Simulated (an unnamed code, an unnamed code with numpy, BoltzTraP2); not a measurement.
# MgPbSe2 (invented, CuAu-ordered zincblende type): deformation potentials from strained cells, part 2 of 2

Aim: how do the band edges of MgPbSe2 (invented, CuAu-ordered zincblende type) move and split under small strains? The cell was relaxed beforehand at this level; its volume lies 11.3 % over that of the starting entry.

unnamed code; DFT LDA, scalar-relativistic, plane waves, PAW.

So far. Step 5 (Strained cell: uniform, -0.5 %): The pressure is 0.66 GPa.

## Step 9: Strained cell: along z, -0.5 %

The same strain reversed: the difference of the two runs gives the linear term.

The cell differs from the one that the last finished run ended in (c 6.498 → 6.434 Å).

Input file input.yaml:

```yaml
crystal:
  lattice:
    - [4.3792795128, 0.0, 0.0]
    - [0.0, 4.3792795128, 0.0]
    - [0.0, 0.0, 6.4336336473]
  atoms:
    - { symbol: Mg, position: [0.0, 0.0, 0.0] }
    - { symbol: Pb, position: [0.5, 0.5, 0.5] }
    - { symbol: Se, position: [0.0, 0.5, 0.2071273367] }
    - { symbol: Se, position: [0.5, 0.0, 0.7928726633] }
kpoints:
  mp_grid: { grid: [6, 6, 4] }
hamiltonian:
  xc: lda
scf:
  occupations: { method: gaussian, width: 0.01 }
  n_extra_bands: 8
output:
  forces: true
  stress: true
  eigenvalues: true
  eigenstates:
    kpoints:
      - [0.5, 0.5, 0.0]
      - [0.0, 0.0, 0.5]
      - [0.0, 0.5, 0.5]
      - [0.5, 0.0, 0.5]
      - [0.5, 0.5, 0.5]
  write_potential: true
  volumetric_format: npy
relax:
  adjacent_minimum: "off"
  f_tol: 0.002
  max_steps: 30
```

On the command line:

```console
$ dft run input.yaml --threads 2 --pin off --max-ram 5120MiB --backend cpu --events-out ev --progress --plain --runs-dir out
```

Numbers of over 12 decimals in the logs are rounded to 6 here.

The program printed:

```text
[...]
Crystal: 4 atoms, lattice volume = 123.385 Å³
Basis set: ecut = 420 eV, 2413 PW (Γ)
Bands: 36, of which v1, the nominal top of the filled ones, is band 28 counted from 1 (27 counted from 0)
Symmetry: 8 space group operations
[...]
k-points: 30 of 144 (time reversal used)
[...]
k-point 29: bands = [... 24 lower, 2.5889, 2.5889, 2.9152, 6.0174, 8.1972, 8.1972, 9.9359, 10.0209, ... 4 higher]
--- Relaxed structure (3 steps of the walk, 3 accepted, 0 SCFs on fresh bases) ---
  F+E_penalty+E_count = -24273.20137925 eV   max|allowed force component| = 3.776e-5 eV/Å
  atoms:
    - { symbol: Mg, position: [0, 0.0, 0.0] }
    - { symbol: Pb, position: [0.5, 0.5, 0.5] }
    - { symbol: Se, position: [0, 0.5, 0.206757] }
    - { symbol: Se, position: [0.5, 0.0, 0.793243] }
[key lines of the parts left out:]
SCF converged after 4 iterations
Free energy (F): -24273.201379 eV
Fermi energy:    6.317820 eV
P = ⅓ Tr σ = 0.2258 GPa (2.258 kbar)
```

Elapsed: 16 s, on 2 threads of Intel Xeon Platinum 8259CL at 2.50GHz (Skylake/Cascade Lake), shared host; peak memory 0.49 GiB; 32 s of CPU time.

From the run's Fermi level; bands 1 to 28 are filled. Levels at the listed points:

| k1 | k2 | k3 | band 26 (eV) | band 27 (eV) | band 28 (eV) | band 29 (eV) | band 30 (eV) | band 31 (eV) |
| --- | --- | --- | --- | --- | --- | --- | --- | --- |
| 0.5 | 0.5 | 0 | -3.446 | -3.128 | -1.775 | 0.3005 | 0.3005 | 3.003 |
| 0 | 0 | 0.5 | -2.593 | -2.593 | -0.8536 | 0.5434 | 2.421 | 2.697 |
| 0 | 0.5 | 0.5 | -2.551 | -2.36 | -2.17 | 0.824 | 2.416 | 3.081 |
| 0.5 | 0 | 0.5 | -2.551 | -2.36 | -2.17 | 0.824 | 2.416 | 3.081 |
| 0.5 | 0.5 | 0.5 | -3.729 | -3.403 | -0.3004 | 1.879 | 1.879 | 3.618 |

## Step 10: Deformation potentials

Levels of different cells share no zero. Differences between bands need none; single edges are taken against the potential at the nuclei and a deep semicore band.

This step: DFT LDA, scalar-relativistic, plane waves, PAW (unnamed code with numpy post-processing).

Numbers from this step:

```yaml
modulus_for_uniform_scaling_voigt: 42.6 GPa
conduction_volume_potential: 3.201 eV, from the deepest semicore band
valence_volume_potential: -0.026 eV, from the deepest semicore band
longitudinal_constants: 51.7, 51.7, 53.3 GPa, along x, y and z of the run's Cartesian frame, ions relaxed
effective_acoustic_potentials: 3.22, 3.2 eV, electrons and holes, as the scattering model takes them: the volume part, with a shear part where a uniaxial potential or b and d were obtained; below cubic symmetry the r.m.s. over the strain directions that were run, each counted once
bulk_modulus: 41.8 GPa
volume_deformation_potential_of_the_gap: 3.227 eV, dE_gap/dlnV
pressure_coefficient_of_the_gap: -54.7 meV/GPa
```

Central differences at +-0.005; hydro per unit volume strain; mean over a degenerate set; potential at the nuclei: smooth potential under a Gaussian of 0.2 Å, mean over atoms; neither reference gives absolute potentials. Deformation, by row:

| strain | band | point | kx (Å⁻¹) | ky (Å⁻¹) | kz (Å⁻¹) | dE/d(strain), from the electrostatic potential at the nuclei (eV) | the same from the deepest semicore band (eV) | lowest branch less the mean (eV) | highest branch less the mean (eV) |
| --- | --- | --- | --- | --- | --- | --- | --- | --- | --- |
| hydro | conduction | M | -0.717 | -0.717 | 0 | 1.225 | 3.201 | 0 | 0 |
| hydro | conduction | Z | 0 | 0 | -0.486 | -1.17 | 0.805 | - | - |
| hydro | conduction | R | 0 | -0.717 | -0.486 | -1.201 | 0.774 | - | - |
| hydro | valence | A | -0.717 | -0.717 | -0.486 | -2.002 | -0.026 | - | - |
| xx | conduction | M | -0.717 | -0.717 | 0 | 1.627 | 3.951 | -1.495 | 1.495 |
| xx | conduction | Z | 0 | 0 | -0.486 | -1.551 | 0.773 | - | - |
| xx | conduction | R | 0 | -0.717 | -0.486 | -0.364 | 1.961 | - | - |
| xx | conduction | R | -0.717 | 0 | -0.486 | 1.619 | 3.943 | - | - |
| xx | valence | A | -0.717 | -0.717 | -0.486 | -0.334 | 1.99 | - | - |
| zz | conduction | M | -0.717 | -0.717 | 0 | 0.421 | 1.699 | 0 | 0 |
| zz | conduction | Z | 0 | 0 | -0.486 | -0.411 | 0.866 | - | - |
| zz | conduction | R | 0 | -0.717 | -0.486 | -4.859 | -3.582 | - | - |
| zz | valence | A | -0.717 | -0.717 | -0.486 | -5.339 | -4.061 | - | - |

One per cent more volume, by uniform scaling, moves the gap of 0.63 eV by +32 meV.

## Step 11: Results

| Property | Result |
| --- | --- |
| modulus for uniform scaling (Voigt) | 42.6 GPa |
| conduction volume potential | 3.201 eV, from the deepest semicore band |
| valence volume potential | -0.026 eV, from the deepest semicore band |
| longitudinal constants | 51.7, 51.7, 53.3 GPa, along x, y and z of the run's Cartesian frame, ions relaxed |
| effective acoustic potentials | 3.22, 3.2 eV, electrons and holes, as the scattering model takes them: the volume part, with a shear part where a uniaxial potential or b and d were obtained; below cubic symmetry the r.m.s. over the strain directions that were run, each counted once |
| bulk modulus | 41.8 GPa |
| volume deformation potential of the gap | 3.227 eV, dE_gap/dlnV |
| pressure coefficient of the gap | -54.7 meV/GPa |

The gap changes by 3.23 eV per unit of uniform volume strain, and by -55 meV per GPa of hydrostatic pressure. Uniform shrinking of the cell narrows the gap. Pressure strains the axes unevenly, so the pressure coefficient follows from the strain along each axis and is not the volume potential over the bulk modulus. Differences between bands need no reference. Shifts of a single edge depend on the reference, and neither one used here is absolute. Spin–orbit coupling is left out, which can shift and split bands of the heavier elements. The structure was built on a prototype and is not known to exist; its stability against other structures was not tested. Below cubic symmetry pressure strains the axes unequally, so the pressure coefficient is built from the potentials along the axes and differs from −a/B.

[Launcher and loader lines and one remark on files are left out of these logs.]

[Logs are printed without paths, hosts, clocks, repeated set-up lines and the standing remarks that a program may print on its own settings, such as how far it seeks lower states.]

[Hosts, paths, dates, database ids (printed as entryN), source tags and the programs' standing remarks are cut or masked in the printed files.]
